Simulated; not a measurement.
# Quasiparticle gap of GaAs (4H polytype) (P6_3mc), part 2 of 2

How far does one-shot GW move the PBEsol gap of GaAs (4H polytype) (P6_3mc)?

PBEsol, then G0W0 on it, plane waves, PAW. Known limits of the many-body steps: not at the basis limit; mesh may overstate the screening; no spin-orbit coupling; coarse k mesh.

So far. Step 2 (Bands along the symmetry lines): The gap is direct, at Γ. Step 3 (The quasiparticle correction): The gap on the mesh goes from 0.44 eV to 1.23 eV, a correction of +0.79 eV. Between the two edge states, bare exchange in place of the xc potential would open the gap by 5.43 eV, and correlation takes back 4.64 eV.

## (3) The quasiparticle correction (continued)

Level of this step: G0W0 on PBEsol, plane waves, PAW; PAW set soft_1.

How the two edges are built up, in eV (the quasiparticle level is the starting level plus Σx plus Σc less Vxc):

| run | edge | start | Σx | Σc | Vxc | Z | QP |
| --- | --- | --- | --- | --- | --- | --- | --- |
| G0W0 | valence top | 7.81 | -16.82 | 1.00 | -15.43 | 0.74 | 7.43 |
| G0W0 | conduction bottom | 8.25 | -12.20 | -3.63 | -16.24 | 0.76 | 8.66 |

## (4) Spin-orbit coupling

Spin-orbit coupling can split or shift the edges; a non-collinear run measures by how much.

This step: DFT, PBEsol with spin-orbit coupling, plane waves, PAW; PAW set soft_1.

Contents of input.yaml:

```yaml
crystal:
  lattice:
    - [3.9962242475, 0.0, 0.0]
    - [-1.9981121237, 3.4608317175, 0.0]
    - [0.0, 0.0, 13.0929562395]
  atoms:
    - { symbol: Ga, position: [0.0, 0.0, 0.0003025192] }
    - { symbol: Ga, position: [0.3333333333, 0.6666666667, 0.249807979] }
    - { symbol: Ga, position: [0.0, 0.0, 0.5003025192] }
    - { symbol: Ga, position: [0.6666666667, 0.3333333333, 0.749807979] }
    - { symbol: As, position: [0.0, 0.0, 0.1870754393] }
    - { symbol: As, position: [0.3333333333, 0.6666666667, 0.4378140625] }
    - { symbol: As, position: [0.0, 0.0, 0.6870754393] }
    - { symbol: As, position: [0.6666666667, 0.3333333333, 0.9378140625] }
kpoints:
  mp_grid: { grid: [6, 6, 2] }
  band_path:
    path:
      - [0.0, 0.0, 0.0]
      - [0.5, 0.0, 0.0]
      - [0.33333333, 0.33333333, 0.0]
      - [0.0, 0.0, 0.5]
      - [0.5, 0.0, 0.5]
      - [0.33333333, 0.33333333, 0.5]
    npoints: 1
hamiltonian:
  xc: pbesol
  pseudopotentials: { kind: paw_fr, paw: { folder: soft_1 }, xc_functional: pbe }
scf:
  occupations: { method: fermi_dirac, width: 0.02 }
  n_extra_bands: 12
magnetization:
  noncollinear: true
  spin_orbit: true
output:
  eigenvalues: true
```

Launch:

```
> dft run input.yaml --threads 8 --pin off --max-ram 17510MiB --backend cpu --events-out ev --progress --plain --runs-dir out
```

Numbers of over 12 decimals in the logs are rounded to 6 here.

What it wrote:

```text
[...]
non-collinear run that drives no moment, with spin-orbit: no starting moment large enough to seed its density (crystal.atoms[].spin), no starting occupations that ask for one, no magnetisation constraint and no magnetic field, so the semilocal B_xc is pinned to zero
Crystal: 8 atoms, lattice volume = 181.079 Å³
Basis set: ecut = 420 eV, 3547 PW (Γ)
Bands: 124, of which v1, the nominal top of the filled ones, is band 112 counted from 1 (111 counted from 0)
Symmetry: 12 space group operations + 12 with time reversal
[...]
k-points: 14 of 72
Projection manifold: j_resolved (fully-relativistic pseudo-atomic orbitals)
[...]
SCF iter   1: F=—  HF=-34228.633944 eV  |F-HF|=—  |Δ(HF+E_count)|=         —  Δρ=4.33e-2  dr2=1.89e0  dr2_m=0.00e0 (ungated)  ethr=3.10e-3  |M|=0.00e0 ∫|m|=0.00e0 μB  |m|>n=0.0e0 m-floor=0.0e0 τ_xc=0.0e0  β_m=0.30  ⟨swp⟩=6.4  Hψ=7741  notcnv=0
[...]
spin=Noncollinear: Resta preconditioning applied to the charge; magnetization (m_x, m_y, m_z) channels mix plain (no charge-response kernel on spin).
SCF iter   2: F=—  HF=-34228.449596 eV  |F-HF|=—  |Δ(HF+E_count)|=   1.84e-1  Δρ=3.14e-2  dr2=1.09e0  dr2_m=0.00e0 (ungated)  ethr=1.69e-3  |M|=0.00e0 ∫|m|=0.00e0 μB  |m|>n=0.0e0 m-floor=0.0e0 τ_xc=0.0e0  β_m=0.65  ⟨swp⟩=2.0  Hψ=2190  notcnv=0  defer=72
[...]
SCF iter  10: F=-34228.175359 eV  HF=-34228.175359 eV  |F-HF|=2.51e-9  |Δ(HF+E_count)|=   2.32e-8  Δρ=2.67e-6  dr2=1.43e-8  dr2_m=0.00e0 (ungated)  ethr=6.90e-11  |M|=0.00e0 ∫|m|=0.00e0 μB  |m|>n=0.0e0 m-floor=0.0e0 τ_xc=0.0e0  ⟨swp⟩=3.1  Hψ=4278  notcnv=0
SCF 1 converged in 10 iterations: F = -34228.175359 eV  dr2 = 1.43e-8
[...]
SCF converged after 10 iterations
Magnetization: |M| = 0.0000 μB,  M = (+0.0000, +0.0000, +0.0000) μB
Absolute magnetization: 0.0000 μB (∫|m|)
  site 0: m = (+0.0000, +0.0000, +0.0000) μB, |m| = 0.0000 μB  (R = 1.01 Å)
  site 1: m = (+0.0000, +0.0000, +0.0000) μB, |m| = 0.0000 μB  (R = 1.01 Å)
  site 2: m = (+0.0000, +0.0000, +0.0000) μB, |m| = 0.0000 μB  (R = 1.01 Å)
  site 3: m = (+0.0000, +0.0000, +0.0000) μB, |m| = 0.0000 μB  (R = 1.01 Å)
  site 4: m = (+0.0000, +0.0000, +0.0000) μB, |m| = 0.0000 μB  (R = 1.01 Å)
  site 5: m = (+0.0000, +0.0000, +0.0000) μB, |m| = 0.0000 μB  (R = 1.01 Å)
  site 6: m = (+0.0000, +0.0000, +0.0000) μB, |m| = 0.0000 μB  (R = 1.01 Å)
  site 7: m = (+0.0000, +0.0000, +0.0000) μB, |m| = 0.0000 μB  (R = 1.01 Å)
Free energy (F): -34228.175359 eV
[...]
Internal energy: -34228.175356 eV  (E = F + TS)
E sigma→0 (E₀):  -34228.175357 eV
Entropy (-TS):   -0.000003 eV (-0.000 meV/atom)
Fermi energy:    8.089958 eV
[...]
--- Band table (eV; the first three rows and the last of 14) ---
  k-point 0: bands = [... 108 lower, 7.8731, 7.8731, 7.9244, 7.9244, 8.2540, 8.2540, 8.5780, 8.5780, ... 8 higher]
  k-point 1: bands = [... 108 lower, 7.6834, 7.6834, 7.6834, 7.6834, 8.7316, 8.7316, 8.7316, 8.7316, ... 8 higher]
  k-point 2: bands = [... 108 lower, 7.2798, 7.2994, 7.5196, 7.5241, 9.6556, 9.6912, 9.8189, 9.8540, ... 8 higher]
  k-point 13: bands = [... 108 lower, 5.6831, 5.6831, 5.7120, 5.7120, 9.9100, 9.9100, 9.9268, 9.9268, ... 8 higher]
```

Elapsed: 21 s, on 8 threads of Arm Neoverse V2, shared host; peak memory 3.5 GiB.

Numbers from this step:

| Quantity | Value |
| --- | --- |
| gap | 0.3296 eV |
| valence top at | Γ |
| conduction bottom at | Γ |
| least direct gap | 0.3296 eV |

The gap stands −0.11 eV against PBEsol.

With spin-orbit coupling the PBEsol gap goes from 0.439 eV to 0.330 eV, a change of −0.110 eV, read at the same corners and edge points and on the mesh. Added to the G0W0 gap, 1.228 eV, it gives 1.119 eV.

## (5) Summary of results

| Property | Result |
| --- | --- |
| PBEsol gap | 0.44 eV, direct |
| G0W0 gap on the mesh | 1.23 eV, from k = Γ to k = Γ |
| with the spin-orbit change | 1.12 eV |
| GW settings | 6×6×2 mesh, 540 empty bands, screening to 120 eV, PAW set soft_1 files |
| known limits | not at the basis limit; mesh may overstate the screening; coarse k mesh |

What this shows: G0W0 changes the gap by +0.79 eV, from 0.44 eV to 1.23 eV on the mesh: the valence edge shifts by −0.38 eV and the conduction edge by +0.41 eV on the run's own scale. Z is 0.74 and 0.76 at the edges, as usual for well-defined quasiparticles. The GW step took 16 min, about 147 times the 6.5 s of the PBEsol step. Bands and cutoff are finite, so the gap is not at the basis limit. The miss can reach some tenths of an eV and take either sign; the mesh is an error of its own. The 6×6×2 mesh is coarse for this cell (its supercell is 24 Å along the shortest edge). The RPA ε∞ on it, from the PBEsol start, is 38.91 and 54.79; such meshes misread the long-range screening, most where the gap is narrow. The RPA ε∞ on this mesh reaches over 25; with a narrow direct gap a coarse mesh can overstate it, and the correction is then too small.

[Paths, hosts, dates, memory and timing lines, banners, echoed tables and standing remarks are left out of the program output.]

[Logs are printed without paths, hosts, clocks, repeated set-up lines and the standing remarks that a program may print on its own settings, such as how far it seeks lower states.]

[Runs of the session that timed out or met a known fault of the program may be left out.]

[Cells called generated may have been cut or substituted from an entry of the Crystallography Open Database or the Materials Project.]

[Hosts, paths, dates, database ids (printed as entryN), source tags and the programs' standing remarks are cut or masked in the printed files.]
